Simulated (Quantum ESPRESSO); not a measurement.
## Magnetic state of YCo4B from several starts

Wanted: the moments of YCo4B and the energy of each order that was tried.

Main program and level: Quantum ESPRESSO 7.5; LDA; plane waves with GBRV 1.5 LDA potentials, no spin-orbit coupling.

**1. Set-up**

It takes space group P6/mmm (No. 191, hexagonal). Conventional cell: a = 5.020 Å, b = 5.020 Å, c = 6.893 Å, α = 90.00°, β = 90.00°, γ = 120.00°. Nearest to Y lie 6 B at 2.90 Å and 12 Co at 2.92 Å. Y has 18 Co at 2.90 to 3.18 Å nearest. Co has 9 Co at 2.43 to 2.90 Å and 3 Y at 2.90 Å nearest. Nearest to Co lie 2 B at 2.08 Å and 7 Co at 2.43 to 2.99 Å and 4 Y at 2.92 to 3.18 Å. Nearest to B lie 6 Co at 2.08 Å and 3 B at 2.90 Å and 3 Y at 2.90 Å. Farther neighbours are not listed.

The cell comes from the Crystallography Open Database.

**2. Run 1 (ferro ++++++++)**

The signs are those of the starting moments on the seeded atoms, the atoms that are given a moment.

Input file pw.in:

```
&CONTROL
  calculation = 'scf'
  prefix = 'pwscf'
  outdir = './tmp'
  pseudo_dir = './pseudo'
  disk_io = 'nowf'
/
&SYSTEM
  ibrav = 0
  nat = 12
  ntyp = 3
  ecutwfc = 40
  ecutrho = 280
  nbnd = 109
  occupations = 'smearing'
  smearing = 'fd'
  degauss = 0.00734986
  nspin = 2
  starting_magnetization(1) = 0
  starting_magnetization(2) = 0.1176
  starting_magnetization(3) = 0
/
&ELECTRONS
  conv_thr = 2.4d-08
  electron_maxstep = 150
  mixing_beta = 0.3
/
ATOMIC_SPECIES
Y      88.9058 y_lda_v1.4.uspp.F.UPF
Co     58.9332 co_lda_v1.2.uspp.F.UPF
B      10.8100 b_lda_v1.4.uspp.F.UPF
CELL_PARAMETERS angstrom
   5.0200000000    0.0000000000    0.0000000000
  -2.5100000000    4.3474475270    0.0000000000
   0.0000000000    0.0000000000    6.8930000000
ATOMIC_POSITIONS crystal
Y       0.0000000000    0.0000000000    0.5000000000
Y       0.0000000000    0.0000000000    0.0000000000
Co      0.3333333333    0.6666666667    0.0000000000
Co      0.6666666667    0.3333333333    0.0000000000
Co      0.5000000000    0.0000000000    0.2830000000
Co      0.5000000000    0.5000000000    0.2830000000
Co      0.0000000000    0.5000000000    0.2830000000
Co      0.0000000000    0.5000000000    0.7170000000
Co      0.5000000000    0.5000000000    0.7170000000
Co      0.5000000000    0.0000000000    0.7170000000
B       0.3333333333    0.6666666667    0.5000000000
B       0.6666666667    0.3333333333    0.5000000000
K_POINTS automatic
6 6 6 0 0 0
```

On the command line:

```bash
OMP_NUM_THREADS=1 mpirun -n 4 pw.x -nk 4 -in pw.in > pw.out
```

What it wrote:

```text
Program PWSCF v.7.5 starts

     Message from routine setup:
     using ibrav=0 with symmetry is DISCOURAGED, use correct ibrav instead

     K-points division:     npool     =       4
     Subspace diagonalization in iterative solution of the eigenvalue problem:

     G-vector sticks info
     --------------------
     sticks:   dense  smooth     PW     G-vecs:    dense   smooth      PW
     Sum        1735    1003    295                80259    34739    5495

     Using Slab Decomposition

     bravais-lattice index     =            0
     lattice parameter (alat)  =       9.4864  a.u.
     unit-cell volume          =    1015.1797 (a.u.)^3
     number of atoms/cell      =           12
     number of atomic types    =            3
     number of electrons       =       164.00
     number of Kohn-Sham states=          109
     kinetic-energy cutoff     =      40.0000  Ry
     charge density cutoff     =     280.0000  Ry
     scf convergence threshold =      2.4E-08
     mixing beta               =       0.3000
     number of iterations used =            8  plain     mixing
     Exchange-correlation=  SLA  PZ   NOGX NOGC
                           (   1   1   0   0   0   0   0)

     celldm(1)=   9.486425  celldm(2)=   0.000000  celldm(3)=   0.000000
     celldm(4)=   0.000000  celldm(5)=   0.000000  celldm(6)=   0.000000

     crystal axes: (cart. coord. in units of alat)
               a(1) = (   1.000000   0.000000   0.000000 )
               a(2) = (  -0.500000   0.866025   0.000000 )
               a(3) = (   0.000000   0.000000   1.373108 )

     reciprocal axes: (cart. coord. in units 2 pi/alat)
               b(1) = (  1.000000  0.577350 -0.000000 )
               b(2) = (  0.000000  1.154701  0.000000 )
               b(3) = (  0.000000 -0.000000  0.728275 )

     PseudoPot. # 1 for Y  read from file:
     y_lda_v1.4.uspp.F.UPF
     Pseudo is Ultrasoft + core correction, Zval = 11.0
     Generated by new atomic code, or converted to UPF format
     Using radial grid of  885 points,  6 beta functions with:
                l(1) =   0
                l(2) =   0
                l(3) =   1
                l(4) =   1
                l(5) =   2
                l(6) =   2
     Q(r) pseudized with  8 coefficients,  rinner =    1.200   1.200   1.200
                                                       1.200   1.200

     PseudoPot. # 2 for Co read from file:
     co_lda_v1.2.uspp.F.UPF
     Pseudo is Ultrasoft + core correction, Zval = 17.0
     Generated by new atomic code, or converted to UPF format
     Using radial grid of  863 points,  6 beta functions with:
                l(1) =   0
                l(2) =   0
                l(3) =   1
                l(4) =   1
                l(5) =   2
                l(6) =   2
     Q(r) pseudized with  8 coefficients,  rinner =    1.200   1.200   1.200
                                                       1.200   1.200

     PseudoPot. # 3 for B  read from file:
     b_lda_v1.4.uspp.F.UPF
     Pseudo is Ultrasoft + core correction, Zval =  3.0
     Generated by new atomic code, or converted to UPF format
     Using radial grid of  781 points,  4 beta functions with:
                l(1) =   0
                l(2) =   0
                l(3) =   1
                l(4) =   1
     Q(r) pseudized with  8 coefficients,  rinner =    1.100   1.100   1.100

     atomic species   valence    mass     pseudopotential
     Y                11.00    88.90580     Y ( 1.00)
     Co               17.00    58.93320     Co( 1.00)
     B                 3.00    10.81000     B ( 1.00)

     Starting magnetic structure
     atomic species   magnetization
     Y               0.000
     Co              0.118
     B               0.000

     24 Sym. Ops., with inversion, found

   Cartesian axes

     site n.     atom                  positions (alat units)
         1        Y      tau(   1) = (   0.0000000   0.0000000   0.6865538  )
         2        Y      tau(   2) = (   0.0000000   0.0000000   0.0000000  )
         3        Co     tau(   3) = (  -0.0000000   0.5773503   0.0000000  )
         4        Co     tau(   4) = (   0.5000000   0.2886751   0.0000000  )
         5        Co     tau(   5) = (   0.5000000   0.0000000   0.3885894  )
         6        Co     tau(   6) = (   0.2500000   0.4330127   0.3885894  )
         7        Co     tau(   7) = (  -0.2500000   0.4330127   0.3885894  )
         8        Co     tau(   8) = (  -0.2500000   0.4330127   0.9845181  )
         9        Co     tau(   9) = (   0.2500000   0.4330127   0.9845181  )
        10        Co     tau(  10) = (   0.5000000   0.0000000   0.9845181  )
        11        B      tau(  11) = (  -0.0000000   0.5773503   0.6865538  )
        12        B      tau(  12) = (   0.5000000   0.2886751   0.6865538  )

     number of k points=    28  Fermi-Dirac smearing, width (Ry)=  0.0073
                       cart. coord. in units 2pi/alat
        k(    1) = (   0.0000000   0.0000000   0.0000000), wk =   0.0046296
        k(    2) = (   0.0000000   0.0000000   0.1213792), wk =   0.0092593
        k(    3) = (   0.0000000   0.0000000   0.2427584), wk =   0.0092593
        k(    4) = (   0.0000000   0.0000000  -0.3641375), wk =   0.0046296
        k(    5) = (   0.0000000   0.1924501   0.0000000), wk =   0.0277778
        [... 23 further k-points ...]

     Dense  grid:    80259 G-vectors     FFT dimensions: (  54,  54,  72)

     Smooth grid:    34739 G-vectors     FFT dimensions: (  40,  40,  54)

     Check: negative core charge=   -0.000037
     Generating pointlists ...
     new r_m :   0.2382 (alat units)  2.2593 (a.u.) for type    1
     new r_m :   0.1711 (alat units)  1.6234 (a.u.) for type    2
     new r_m :   0.1711 (alat units)  1.6234 (a.u.) for type    3

     Initial potential from superposition of free atoms

     starting charge     155.9919, renormalised to     164.0000
     Starting wfcs are  138 randomized atomic wfcs

     Self-consistent Calculation

     iteration #  1     ecut=    40.00 Ry     beta= 0.30
     Davidson diagonalization with overlap
     ethr =  1.00E-02,  avg # of iterations =  2.7

     total energy              =   -2550.20623739 Ry
     estimated scf accuracy    <     106.00997942 Ry

     total magnetization       =     7.81 Bohr mag/cell
     absolute magnetization    =     8.74 Bohr mag/cell

     iteration #  2     ecut=    40.00 Ry     beta= 0.30
     Davidson diagonalization with overlap
     ethr =  1.00E-02,  avg # of iterations =  3.2

     total energy              =   -2579.33103673 Ry
     estimated scf accuracy    <      85.35776013 Ry

     total magnetization       =     1.15 Bohr mag/cell
     absolute magnetization    =     1.36 Bohr mag/cell

     iteration #  3     ecut=    40.00 Ry     beta= 0.30
     Davidson diagonalization with overlap
     ethr =  1.00E-02,  avg # of iterations =  2.0

     total energy              =   -2585.77442074 Ry
     estimated scf accuracy    <      25.97755909 Ry

     total magnetization       =     7.25 Bohr mag/cell
     absolute magnetization    =     7.97 Bohr mag/cell

     [... further iterations left out ...]

     iteration # 17     ecut=    40.00 Ry     beta= 0.30
     Davidson diagonalization with overlap
     ethr =  4.37E-09,  avg # of iterations =  1.5

     total energy              =   -2585.41228698 Ry
     estimated scf accuracy    <       0.00000193 Ry

     total magnetization       =     7.13 Bohr mag/cell
     absolute magnetization    =     8.72 Bohr mag/cell

     iteration # 18     ecut=    40.00 Ry     beta= 0.30
     Davidson diagonalization with overlap
     ethr =  1.18E-09,  avg # of iterations =  1.3

     total energy              =   -2585.41228710 Ry
     estimated scf accuracy    <       0.00000014 Ry

     total magnetization       =     7.13 Bohr mag/cell
     absolute magnetization    =     8.72 Bohr mag/cell

     iteration # 19     ecut=    40.00 Ry     beta= 0.30
     Davidson diagonalization with overlap
     ethr =  8.41E-11,  avg # of iterations =  2.3

     total energy              =   -2585.41228712 Ry
     estimated scf accuracy    <       0.00000006 Ry

     total magnetization       =     7.13 Bohr mag/cell
     absolute magnetization    =     8.72 Bohr mag/cell

     iteration # 20     ecut=    40.00 Ry     beta= 0.30
     Davidson diagonalization with overlap
     ethr =  3.54E-11,  avg # of iterations =  1.5

     Magnetic moment per site  (integrated on atomic sphere of radius R)
     atom   1 (R=0.238)  charge=  8.7052  magn= -0.1023
     atom   2 (R=0.238)  charge=  8.6294  magn= -0.1004
     atom   3 (R=0.171)  charge= 14.6118  magn=  1.5334
     atom   4 (R=0.171)  charge= 14.6118  magn=  1.5334
     atom   5 (R=0.171)  charge= 14.6649  magn=  0.7727
     atom   6 (R=0.171)  charge= 14.6649  magn=  0.7727
     atom   7 (R=0.171)  charge= 14.6649  magn=  0.7727
     atom   8 (R=0.171)  charge= 14.6649  magn=  0.7727
     atom   9 (R=0.171)  charge= 14.6649  magn=  0.7727
     atom  10 (R=0.171)  charge= 14.6649  magn=  0.7727
     atom  11 (R=0.171)  charge=  1.9351  magn= -0.0443
     atom  12 (R=0.171)  charge=  1.9351  magn= -0.0443

     End of self-consistent calculation

     [... lines left out ...]
     the Fermi energy is    15.3296 ev

!    total energy              =   -2585.41228712 Ry
     estimated scf accuracy    <          8.4E-09 Ry
     smearing contrib. (-TS)   =      -0.03497098 Ry
     internal energy E=F+TS    =   -2585.37731614 Ry

     The total energy is F=E-TS. E is the sum of the following terms:
     one-electron contribution =   -1634.21956370 Ry
     hartree contribution      =     906.04265678 Ry
     xc contribution           =    -318.35871365 Ry
     ewald contribution        =   -1538.84169558 Ry

     total magnetization       =     7.13 Bohr mag/cell
     absolute magnetization    =     8.72 Bohr mag/cell

     convergence has been achieved in  20 iterations

=------------------------------------------------------------------------------=
   JOB DONE.
=------------------------------------------------------------------------------=
```

Run time: 2.6 min. Hardware: 4 MPI ranks of Intel Xeon 6975P-C (Granite Rapids), shared host; peak memory 1.1 GiB.

Spin moment in the atom's sphere by atom:

```
atom  spin moment in the atom's sphere (μB)
  Y1                                  -0.10
  Y2                                  -0.10
 Co3                                   1.53
 Co4                                   1.53
 Co5                                   0.77
 Co6                                   0.77
 Co7                                   0.77
 Co8                                   0.77
 Co9                                   0.77
Co10                                   0.77
 B11                                  -0.04
 B12                                  -0.04
```

Read from the output:

* smearing term TS: 0.4758 eV
* magnetization: 7.128 μB
* absolute magnetization: 8.719 μB
* final state: ferromagnetic

Spin density in the ac plane at fractional y = 0.000, with atoms of Y and Co within 0.2 Å of it.

Ten even steps from '_' (0.0 e/Å³) to '@' (2.1 e/Å³), each cell a mean:
```
____________________________
____________________________
____________________________
____________....____________
____________==##::__________
____________++%%::__________
____________..::____________
____________________________
____________________________
____________________________
____________________________
____________________________
____________--++..__________
____________**@@::__________
____________::--..__________
____________________________
____________________________
____________________________
____________________________
```
Columns run along a (5.0 Å), rows up along c (6.9 Å). Atoms in or near the plane, at fractional coordinates: Y at (0.00, 0.50), Y at (0.00, 0.00), Co at (0.50, 0.28), Co at (0.50, 0.72).

Valence density in the ac plane at fractional y = 0.000, with atoms of Y and Co within 0.2 Å of it. It is the smooth field of the valence electrons, not physical close to the nuclei.

Ten steps, logarithmic in the rise over the least value, from '0' (0 e/Å³) to '9' (37 e/Å³), each cell a mean:
```
34300000000144
43100000000024
11000011100001
00000255310000
00001489720000
00001589720000
11001366410001
43100122100124
34300000000144
14310000000143
44200011100134
32100234310012
00001478620000
00001599730000
00001377520000
00000123210000
32100001000012
44200000000134
14310000000143
```
Columns run along a (5.0 Å), rows up along c (6.9 Å). Atoms in or near the plane, at fractional coordinates: Y at (0.00, 0.50), Y at (0.00, 0.00), Co at (0.50, 0.28), Co at (0.50, 0.72).

[end of part 1 of 3]

[Logs and program files are shortened in this print: banners, set-up blocks, solver, clock and traceback lines can be left out without a mark of their own.]

[Logs are printed without paths, hosts, clocks, repeated set-up lines and the standing remarks that a program may print on its own settings, such as how far it seeks lower states.]

[Hosts, paths, dates, database ids (printed as entryN), source tags and the programs' standing remarks are cut or masked in the printed files.]

[Where a cell is said to come from a database of computed structures, the database is the Materials Project.]
